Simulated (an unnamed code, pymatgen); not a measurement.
## An unknown phase: cell and symmetry from its lines

Radiation: X-rays of λ = 0.4138 Å. One phase. It contains Au, S and H. Its calculated density is 5.00 g/cm³.

The pattern is calculated, not measured: kinematic powder X-ray diffraction, neutral independent atoms without anomalous dispersion, Lorentz-polarisation factor of an unpolarised beam without monochromator (pymatgen; no thermal factor). Listed are the 25 strongest lines between 1° and 15°.

```csv
2θ (°),d (Å),I
4.589,5.1680,90.9
5.021,4.7237,100.0
6.425,3.6923,81.3
7.148,3.3190,36.1
7.163,3.3120,15.0
8.348,2.8425,33.6
8.644,2.7454,68.7
9.981,2.3785,12.2
10.083,2.3543,38.1
10.589,2.2423,19.3
10.737,2.2114,12.9
10.943,2.1698,11.5
11.419,2.0797,37.8
11.430,2.0778,36.3
11.863,2.0022,30.4
12.869,1.8461,12.6
13.089,1.8153,13.4
13.407,1.7725,12.6
14.177,1.6766,12.0
14.200,1.6739,9.1
14.256,1.6674,20.9
14.324,1.6595,14.5
14.355,1.6560,9.9
14.555,1.6333,11.8
14.879,1.5979,18.0
```

Find the lattice, the cell and the symmetry.

A cell with monoclinic axes accounts for every line: 1/d² = h²a*² + k²b*² + l²c*² + 2hl a*c* cos β*. Least squares over the listed lines gives a*² = 0.011204, b*² = 0.079573, c*² = 0.037442 and 2a*c* cos β* = 0.004453 Å⁻².

```
2θ (°)  1/d² obs     hkl  1/d² calc
 4.589   0.03744     001    0.03744
 5.021   0.04482     200    0.04482
 6.425   0.07336  2 0 -1    0.07335
 7.148   0.09078     110    0.09078
 7.163   0.09116     201    0.09116
 8.348   0.12376  1 1 -1    0.12377
 8.644   0.13267     111    0.13267
 9.981   0.17678  2 0 -2    0.17677
10.083   0.18040     310    0.18041
10.589   0.19891  4 0 -1    0.19890
10.737   0.20449  3 1 -1    0.20449
10.943   0.21239     202    0.21240
11.419   0.23120     311    0.23121
11.430   0.23165  1 1 -2    0.23164
11.863   0.24947     112    0.24945
12.869   0.29338  4 0 -2    0.29341
13.089   0.30346  3 1 -2    0.30346
13.407   0.31831     020    0.31829
```

(The table shows the first 18 lines; the rest index alike.) Cell: a = 9.504 Å, b = 3.545 Å, c = 5.199 Å, β = 96.24°; volume 174.1 Å³. Other choices of a and c in the same plane describe the same lattice.

All indices obey h+k=2n, so the lattice is C-centred (C). The space group sets no further condition on zones or rows. Absences alone leave C2, Cm and C2/m; intensities must choose among them.

The cell's mass is ρV/1.6605 = 524 u, which 2 × HAuS2 (262.10 u each) matches.

The structure behind the pattern is HAuS2 in C2/m (no. 12):

| site | atom | x | y | z |
| --- | --- | --- | --- | --- |
| 2b | Au | 0 | 1/2 | 0 |
| 4i | S | 0.1021 | 0 | 0.2601 |
| 2c | H | 0 | 0 | 1/2 |

A made-up structure: cell and coordinates come from a PBE relaxation of a made-up starting structure.

Measured cost of the runs behind these results (HAuS2), all on 4 threads of Intel Xeon Platinum 8559C (Emerald Rapids), shared host:

| program | run | level | atoms | k-mesh | cutoff | wall time |
| --- | --- | --- | --- | --- | --- | --- |
| pymatgen | X-ray powder pattern | – | – | – | – | 1.1 s |
| unnamed code | cell relaxation | PBE | 4 | 8×8×5 | 420 eV | 20 s |

[Logs are printed without paths, hosts, clocks, repeated set-up lines and the standing remarks that a program may print on its own settings, such as how far it seeks lower states.]

[A formula made up here can match a known compound.]
